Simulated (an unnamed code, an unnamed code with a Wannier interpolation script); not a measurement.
# G0W0 band structure of GeS (puckered monolayer (GeS type)), part 2 of 2

Wanted: quasiparticle gap and band widths of GeS (puckered monolayer (GeS type)) over the whole zone.

unnamed code; LDA, Wannier functions and G0W0, plane waves, PAW. Known limits of the many-body steps: not at the basis limit; no spin-orbit coupling.

So far. Step 2 (LDA bands): The gap is indirect, with the least direct gap 0.19 eV higher. Step 3 (Wannier functions (Ge:4s Ge:4p S:3p) on 20×24×1): Near the gap the model misses directly solved bands by 0.0 meV r.m.s. and by 0 meV at most in the window tested. This tests the starting bands, not the corrections carried with them.

### 4. G0W0 at every point of the mesh: 10×12×1 mesh, 669 empty bands, screening to 80 eV

G0W0 replaces the xc potential by the self-energy, built once from these orbitals. Only a window of levels is corrected, while the sums run over the empty bands that the input names.

This step: G0W0 on LDA, plane waves, PAW.

input.yaml

```yaml
crystal:
  lattice:
    - [3.9682029594, 0.0, 0.0]
    - [0.0, 3.7060340689, 0.0]
    - [0.0, 0.0, 28.0]
  atoms:
    - { symbol: Ge, position: [0.0913370232, 0.0, 0.5428536711] }
    - { symbol: S, position: [0.5086629768, 0.5, 0.54079276] }
    - { symbol: Ge, position: [0.5913370232, 0.5, 0.4571463289] }
    - { symbol: S, position: [0.0086629768, 0.0, 0.45920724] }
  periodic: [true, true, false]
kpoints:
  mp_grid: { grid: [10, 12, 1] }
hamiltonian:
  xc: lda
scf:
  occupations: { method: fixed }
gw:
  n_empty_bands: 669
  ecut_chi: 80.0
  qp_bands: [v8, c5]
  screening: { model: contour_deformation }
```

Launch:

```bash
$ dft run input.yaml --threads 3 --pin off --max-ram 92160MiB --backend cuda --events-out ev --progress --plain --runs-dir out --devices 1 --max-vram 13GiB  # rebuilt from the run's record
```

Numbers of over 12 decimals in the logs are rounded to 6 here.

The program printed:

```text
GPUs: using 1 of 1 available (devices: 1).
[...]
GPU FFT provider: cuFFT
GPU libraries: cuBLAS 13.8.2, cuFFT 12.4.0, cuSOLVER 12.3.4
Crystal: 4 atoms, lattice volume = 411.776 Å³
Basis set: ecut = 420 eV, 8013 PW (Γ)
Bands: 24, of which v1, the nominal top of the filled ones, is band 20 counted from 1 (19 counted from 0)
Symmetry: 4 space group operations
[...]
k-points: 42 of 120 (time reversal used)
[...]
GPU buffer pool allocated for 129600 grid points (all kernels)
[...]
SCF iter   1: F=—  HF=-10171.241175 eV  |F-HF|=—  |Δ(HF+E_count)|=         —  Δρ=2.81e-3  dr2=6.50e-2  ethr=1.77e-3  ⟨swp⟩=7.2  Hψ=4772  notcnv=0  defer=79
[...]
SCF iter   7: F=-10171.221014 eV  HF=-10171.221014 eV  |F-HF|=9.51e-8  |Δ(HF+E_count)|=   2.80e-6  Δρ=3.72e-6  dr2=7.57e-8  ethr=2.50e-10  ⟨swp⟩=11.8  Hψ=5751  notcnv=0
SCF 1 converged in 7 iterations: F = -10171.221014 eV  dr2 = 7.57e-8
[...]
G₀W₀ screening: q 1/42
[... further progress lines ...]
SCF converged after 7 iterations
Free energy (F): -10171.221014 eV
[...]
Internal energy: -10171.221014 eV  (E = F + TS)
E sigma→0 (E₀):  -10171.221014 eV
Fermi energy:    -4.676508 eV
[...]
--- Band table (eV; the first three rows and the last of 42) ---
  k-point 0: bands = [... 16 lower, -8.5773, -6.9970, -6.9678, -5.2907, -3.3013, -2.0599, -0.9275, -0.5476]
  k-point 1: bands = [... 16 lower, -8.5103, -7.1000, -6.6556, -5.3158, -3.2765, -1.8031 (-1.8031°), -1.0709, -0.5859]
  k-point 2: bands = [... 16 lower, -8.3261, -7.0636, -6.2131, -5.4170, -3.1802, -1.7027, -1.2402, -1.0584]
  k-point 41: bands = [... 16 lower, -9.0580, -9.0580, -6.7789, -6.7789, -1.2557, -1.2557, 0.5780, 0.5780]
  ° read free of the cell's end (the report's vacuum.weakly_bound_levels)
--- G₀W₀: contour deformation, 7 samples at zero and on the imaginary axis and 4 off it, 120 q-points, 669 empty bands' worth ---
  eigenvalues of the whole cell's RPA ε∞ on this k-mesh (on a slab, of 1 + 4πα/V) = 1.1651, 4.3616, 4.3695; static W/v taken at q = 0 is 0.477974
  bands read: the sum over 689 bands ends inside a degenerate multiplet in 12 slots, whose members it reads at an even weight; the widest, k=6: bands 689 to 690 (counted from 1) at 1/2 each
    ik  band        ε_KS         Σx   Σc(E_QP)       V_xc       Z   E_QP_lin       E_QP  E_QP is
     0    13    -12.2802   -19.7476     3.9894   -15.6180  0.6704   -12.4210   -12.4204  root
     0    14    -10.1606   -18.9630     3.5622   -15.1302  0.6573   -10.4328   -10.4311  root
     0    15     -9.0009   -17.5845     2.5528   -14.8051  0.6825    -9.2286    -9.2274  root
     0    16     -8.8461   -17.0962     3.0242   -13.7281  0.6731    -9.1943    -9.1899  root
     0    17     -8.5773   -17.5230     2.7600   -14.4212  0.6776    -8.9233    -8.9191  root
     0    18     -6.9970   -16.9466     2.2460   -14.3758  0.6820    -7.3262    -7.3217  root
     0    19     -6.9678   -17.7575     2.1752   -15.2692  0.6955    -7.2843    -7.2808  root
     0    20     -5.2907   -17.3393     1.5224   -15.5356  0.7111    -5.5745    -5.5720  root
     0    21     -3.3013    -6.1808    -3.2839    -9.9761  0.7487    -2.7810    -2.7900  root
     0    22     -2.0599    -6.7704    -4.0241   -11.3444  0.7419    -1.4994    -1.5102  root
     0    23     -0.9275    -8.0074    -4.4092   -13.0740  0.7080    -0.2489    -0.2701  root
     0    24     -0.5476    -1.8393    -2.0781    -3.9997  0.8207    -0.4651    -0.4654  root
     0    25     -0.0789    -8.8774    -4.9808   -14.5689  0.6766     0.6476     0.6317  root
     1    13    -12.4265   -19.6846     4.0725   -15.4674  0.6652   -12.5717   -12.5712  root
[...]
41    21     -1.2557    -7.1897    -4.1091   -11.9436  0.7184    -0.5931    -0.6110  root
    41    22     -1.2557    -7.1897    -4.1091   -11.9436  0.7184    -0.5931    -0.6110  root
    41    23      0.5780    -5.1213    -4.1374    -9.7567  0.7438     1.0844     1.0759  root
    41    24      0.5780    -5.1213    -4.1374    -9.7567  0.7438     1.0844     1.0759  root
    41    25      0.7636    -8.6329    -4.9388   -14.2400  0.6876     1.4511     1.4319  root
```

Run time: 16 min. Hardware: 1 × NVIDIA H100 80GB HBM3 (shared by 6 runs) with 3 threads of AMD EPYC 7R13 (Zen 3), shared host; peak memory 5.9 GiB.

This step gave:

```
bands summed                                 : 689
plane waves in the screening matrix          : 637
q-points in the mesh                         : 120
G0W0 gap on the mesh                         : 1.887 eV
k of the valence top                         : 0.4, 0, 0
k of the conduction bottom                   : 0, 0.4167, 0
starting gap on the mesh                     : 1.184 eV
Z at the valence top                         : 0.7292
Z at the conduction bottom                   : 0.7437
least direct G0W0 gap on the computed points : 2.061 eV
```

The gap on the mesh goes from 1.18 eV to 1.89 eV, a correction of +0.70 eV. Between the two edge states, bare exchange in place of the xc potential would open the gap by 4.48 eV, and correlation takes back 3.77 eV.

### 5. Interpolating the corrections

A script adds the corrections, carried to the Wannier functions and back, to the LDA levels, along the path and on a 13×13×1 mesh.

- G0W0 gap over the zone: 1.858 eV
- starting gap over the zone: 1.159 eV
- least direct G0W0 gap: 2.038 eV
- G0W0 gap on the mesh: 1.887 eV
- valence width, start: 8.976 eV
- valence width, G0W0: 9.085 eV
- gap by a rigid shift: 1.862 eV

Levels solved directly plus the interpolated quasiparticle correction. Limits: finite bands, cutoff and mesh; gap short on this mesh; no spin-orbit coupling. Quasiparticle bands along the path, in eV, zero at the valence-band top of each set:

```tsv
point	band 17	band 18	band 19	band 20	band 21
Γ	-4.15	-2.55	-2.51	-0.80	1.98
halfway	-3.36	-2.37	-1.27	-0.78	2.37
X	-2.72	-2.72	-0.54	-0.54	2.55
halfway	-3.46	-3.46	-1.91	-1.91	3.71
S	-4.63	-4.63	-2.40	-2.40	4.14
halfway	-3.62	-3.62	-2.09	-2.09	3.52
Y	-2.85	-2.85	-1.06	-1.06	2.31
halfway	-3.61	-2.53	-1.20	-1.16	2.37
Γ	-4.15	-2.55	-2.51	-0.80	1.98
```

The same for LDA:

```tsv
point	band 17	band 18	band 19	band 20	band 21
Γ	-3.90	-2.32	-2.29	-0.61	1.38
X	-2.49	-2.49	-0.51	-0.51	1.84
S	-4.38	-4.38	-2.10	-2.10	3.42
Y	-2.60	-2.60	-0.93	-0.93	1.61
Γ	-3.90	-2.32	-2.29	-0.61	1.38
```

The first set of quasiparticle bands as a text plot (rows in eV, shown from -8.0 to 4.1 only):

```
    3.9 |                    ++++++++++++++
    3.4 |                   +              +
    2.9 |                 ++                ++
    2.4 |     +++++ ++++++                    +++++     ++++
    1.9 |+++++     +                               +++++    +++++
    1.4 |
    0.9 |
    0.3 |
   -0.2 |       ******
   -0.7 |***   *    ******                         *****    *****
   -1.2 |   ********      **                   *************
   -1.7 |   **              **              ***           ***
   -2.2 | **  *****           **************                 ***
   -2.7 |*****     ******                         ***************
   -3.2 |      *******   ****               ****** ******
   -3.7 |   ******  ******   ****         **   **************
   -4.2 |*****  ****      **     **    ***    *      *** ********
   -4.7 | ******            *      ****     **          ********
   -5.2 |                    *            **
   -5.7 |***                  ************                  *****
   -6.2 |   **                                            **
   -6.7 |     **                                         *
   -7.2 |       **                                      *
   -7.7 |***      *                                   **     ****
         Γ            X              S            Y             Γ
```

The density of states has structure finer than the step of the table below, so its rows give means over 0.5 eV, whole bins alone (the curve runs from -10 to 3.7 eV). Peaks (eV: height): G0W0 -8.60: 2.99, -7.40: 1.19, -5.90: 1.49, -4.50: 3.95, -2.70: 3.66, -1.10: 3.70; LDA -8.50: 3.11, -5.70: 1.50, -4.20: 3.92, -2.50: 3.65, -0.90: 3.68, 2.50: 3.22, 3.00: 3.35.

Wannier model on a dense mesh, Gaussian width 0.15 eV. Limits: finite bands, cutoff and mesh; gap short on this mesh; no spin-orbit coupling. Density of states against energy, zero at the valence-band top of each set; means over each step; values in states/eV/cell:

```tsv
energy (eV)	G0W0	LDA
-9.5	0.0116	0.00120
-9.0	1.29	0.786
-8.5	2.53	2.67
-8.0	2.05	2.20
-7.5	0.848	0.946
-7.0	0.453	0.481
-6.5	0.391	0.413
-6.0	1.11	0.641
-5.5	1.07	1.22
-5.0	1.54	1.01
-4.5	3.44	2.40
-4.0	2.68	3.24
-3.5	2.26	2.44
-3.0	2.92	2.41
-2.5	2.69	3.31
-2.0	1.17	1.82
-1.5	1.52	1.27
-1.0	3.13	3.01
-0.5	0.811	1.60
0.0	0.0919	0.126
0.5	0.00101	0.00102
1.0	0	0.110
1.5	0.0135	2.01
2.0	1.06	2.77
2.5	2.58	2.89
3.0	2.70	3.03
```

Corrections by starting level (eV, on the run's own energy scale, so only their differences matter):

```tsv
start	correction
-8.94	−0.20
-8.22	−0.18
-6.95	−0.16
-4.83	−0.32
-4.07	−0.43
-3.45	−0.34
-2.75	−0.38
-2.26	−0.31
-1.14	−0.24
-0.61	−0.28
-0.38	−0.16
1.45	+0.63
1.78	+0.58
2.39	+0.69
2.99	+0.72
3.46	+0.70
4.32	+0.66
5.29	+0.72
```

### 6. LDA+SOC bands, for comparison

The many-body steps leave out spin-orbit coupling, so its effect is taken from a two-component run, with twice the bands.

This step: DFT, LDA with spin-orbit coupling, plane waves, PAW.

input.yaml, the sections that differ from step 4:

```yaml
kpoints:
  mp_grid: { grid: [10, 12, 1] }
  band_path:
    path: [[0, 0, 0], [0.5, 0, 0], [0.5, 0.5, 0], [0, 0.5, 0], [0, 0, 0]]
    npoints: 10
scf:
  occupations: { method: fermi_dirac, width: 0.02 }
  n_extra_bands: 10
magnetization:
  noncollinear: true
  spin_orbit: true
output:
  eigenvalues: true
  forces: true
  stress: true
# crystal, hamiltonian: as in step 4
# gw: removed
```

The program printed:

```text
[...]
GPUs: using 1 of 1 available (devices: 1).
[...]
non-collinear run that drives no moment, with spin-orbit: no starting moment large enough to seed its density (crystal.atoms[].spin), no starting occupations that ask for one, no magnetisation constraint and no magnetic field, so the semilocal B_xc is pinned to zero
[...]
GPU FFT provider: cuFFT
GPU libraries: cuBLAS 13.8.2, cuFFT 12.4.0, cuSOLVER 12.3.4
Crystal: 4 atoms, lattice volume = 411.776 Å³
Basis set: ecut = 420 eV, 8013 PW (Γ)
Bands: 50, of which v1, the nominal top of the filled ones, is band 40 counted from 1 (39 counted from 0)
Symmetry: 4 space group operations + 4 with time reversal
[...]
k-points: 42 of 120 (time reversal used)
Projection manifold: j_resolved (fully-relativistic pseudo-atomic orbitals)
[...]
GPU buffer pool allocated for 129600 grid points (all kernels)
[...]
SCF iter   1: F=—  HF=-10171.856357 eV  |F-HF|=—  |Δ(HF+E_count)|=         —  Δρ=1.47e-2  dr2=1.45e0  dr2_m=0.00e0 (ungated)  ethr=3.10e-3  |M|=0.00e0 ∫|m|=0.00e0 μB  |m|>n=0.0e0 m-floor=0.0e0 τ_xc=0.0e0  β_m=0.30  ⟨swp⟩=11.8  Hψ=12509  notcnv=0  defer=3
[...]
spin=Noncollinear: Resta preconditioning applied to the charge; magnetization (m_x, m_y, m_z) channels mix plain (no charge-response kernel on spin).
SCF iter   2: F=—  HF=-10171.497024 eV  |F-HF|=—  |Δ(HF+E_count)|=   3.59e-1  Δρ=8.09e-3  dr2=3.04e-1  dr2_m=0.00e0 (ungated)  ethr=3.10e-3  |M|=0.00e0 ∫|m|=0.00e0 μB  |m|>n=0.0e0 m-floor=0.0e0 τ_xc=0.0e0  β_m=0.41  ⟨swp⟩=2.2  Hψ=3099  notcnv=0  defer=164
[...]
SCF iter   8: F=-10171.409069 eV  HF=-10171.409069 eV  |F-HF|=6.72e-8  |Δ(HF+E_count)|=   1.72e-6  Δρ=3.67e-6  dr2=5.03e-8  dr2_m=0.00e0 (ungated)  ethr=2.50e-10  |M|=0.00e0 ∫|m|=0.00e0 μB  |m|>n=0.0e0 m-floor=0.0e0 τ_xc=0.0e0  ⟨swp⟩=21.2  Hψ=13953  notcnv=0
SCF 1 converged in 8 iterations: F = -10171.409069 eV  dr2 = 5.03e-8
[...]
SCF converged after 8 iterations
Magnetization: |M| = 0.0000 μB,  M = (+0.0000, +0.0000, +0.0000) μB
Absolute magnetization: 0.0000 μB (∫|m|)
  site 0: m = (+0.0000, +0.0000, +0.0000) μB, |m| = 0.0000 μB  (R = 0.98 Å)
  site 1: m = (+0.0000, +0.0000, +0.0000) μB, |m| = 0.0000 μB  (R = 0.98 Å)
  site 2: m = (+0.0000, +0.0000, +0.0000) μB, |m| = 0.0000 μB  (R = 0.98 Å)
  site 3: m = (+0.0000, +0.0000, +0.0000) μB, |m| = 0.0000 μB  (R = 0.98 Å)
Free energy (F): -10171.409069 eV
[...]
Internal energy: -10171.409069 eV  (E = F + TS)
E sigma→0 (E₀):  -10171.409069 eV
Fermi energy:    -4.097786 eV
[...]
--- Forces (eV/Å), atoms counted from 1 ---
  atom   1  Ge    -0.00995322    -0.00000000    -0.00257353
  atom   2  S      0.00996225     0.00000000    -0.02620470
  atom   3  Ge    -0.00995322    -0.00000000     0.00257353
  atom   4  S      0.00996225     0.00000000     0.02620470
  max |Σ_I F_I| component: 1.81e-5 eV/Å
--- 2D stress c σ (N/m, compression-positive) ---
        0.045630       0.000000       0.000000
        0.000000       0.045522       0.000000
        0.000000       0.000000       0.000000
  P = ½ c Tr σ = 0.0456 N/m
--- Band table (eV; the first three rows and the last of 42) ---
  k-point 0: bands = [... 36 lower, -6.9418, -6.9418, -5.2905, -5.2905, -3.3050, -3.3050, -2.0614, -2.0614, ... 6 higher]
  k-point 1: bands = [... 36 lower, -6.6937, -6.6213, -5.3168, -5.3141, -3.2807, -3.2802, -1.8093 (-1.8092°), -1.8003 (-1.8003°), ... 6 higher]
  k-point 2: bands = [... 36 lower, -6.2477, -6.1832, -5.4191, -5.4130, -3.1856, -3.1846, -1.7645, -1.6433 (-1.6433°), ... 6 higher]
  k-point 41: bands = [... 36 lower, -6.7946, -6.7946, -6.7647, -6.7647, -1.2667, -1.2667, -1.2518, -1.2518, ... 6 higher]
  ° read free of the cell's end (the report's vacuum.weakly_bound_levels)
```

Elapsed: 16 s, on 1 × NVIDIA H100 80GB HBM3 (shared by 6 runs) with 3 threads; peak memory 1.6 GiB.

This step gave:

```
filled bands         : 40
gap                  : 1.135 eV
valence top at       : k = (0.400, 0.000, 0.000)
conduction bottom at : k = (0.000, 0.400, 0.000)
least direct gap     : 1.350 eV
```

The gap stands −0.04 eV against LDA.

Electronic bands along the path, in eV, zero at the top of the highest nominally filled band:

```tsv
point	band 37	band 38	band 39	band 40	band 41	band 42	band 43	band 44
Γ	-2.27	-2.27	-0.61	-0.61	1.37	1.37	2.62	2.62
halfway	-1.08	-1.08	-0.71	-0.71	1.70	1.70	2.24	2.24
X	-0.51	-0.51	-0.51	-0.51	1.83	1.83	1.83	1.83
halfway	-1.74	-1.74	-1.69	-1.69	2.95	2.95	3.04	3.04
S	-2.12	-2.12	-2.09	-2.09	3.41	3.41	3.43	3.43
halfway	-1.89	-1.86	-1.85	-1.82	2.74	2.77	2.82	2.83
Y	-0.95	-0.95	-0.91	-0.91	1.57	1.57	1.64	1.64
halfway	-1.11	-1.04	-0.94	-0.93	1.70	1.70	2.11	2.18
Γ	-2.27	-2.27	-0.61	-0.61	1.37	1.37	2.62	2.62
```

### 7. What came out

| Property | Result |
| --- | --- |
| LDA gap | 1.16 eV |
| G0W0 gap over the zone | 1.86 eV, indirect |
| least direct G0W0 gap, in the model | 2.04 eV |
| with the spin-orbit change | 1.82 eV |
| GW settings | 10×12×1 mesh, 669 empty bands, screening to 80 eV |
| known limits | not at the basis limit; no spin-orbit coupling |

The Wannier model follows the LDA bands to under 1 meV r.m.s. near the gap. The G0W0 gap over the zone is 1.86 eV, indirect, from k = (0.385, 0.000, 0.000) to k = (0.000, 0.403, 0.000); on the mesh alone it is 1.89 eV, and a rigid shift of the LDA bands would give 1.86 eV. The valence width in the model goes from 8.98 eV to 9.08 eV. LDA+SOC gives a gap of 1.14 eV on the same path, a spin-orbit change of −0.04 eV that would bring the G0W0 gap to 1.82 eV. Bands and cutoff are finite, so the gap is not at the basis limit. The miss can reach some tenths of an eV and take either sign; the mesh is an error of its own. Above the frozen window of the model the interpolated levels need not meet the computed ones, even at points of the mesh.

[Paths, hosts, dates, memory and timing lines, banners, echoed tables and standing remarks are left out of the program output.]

[Logs are printed without paths, hosts, clocks, repeated set-up lines and the standing remarks that a program may print on its own settings, such as how far it seeks lower states.]

[Runs of the session that timed out or met a known fault of the program may be left out.]

[Hosts, paths, dates, database ids (printed as entryN), source tags and the programs' standing remarks are cut or masked in the printed files.]
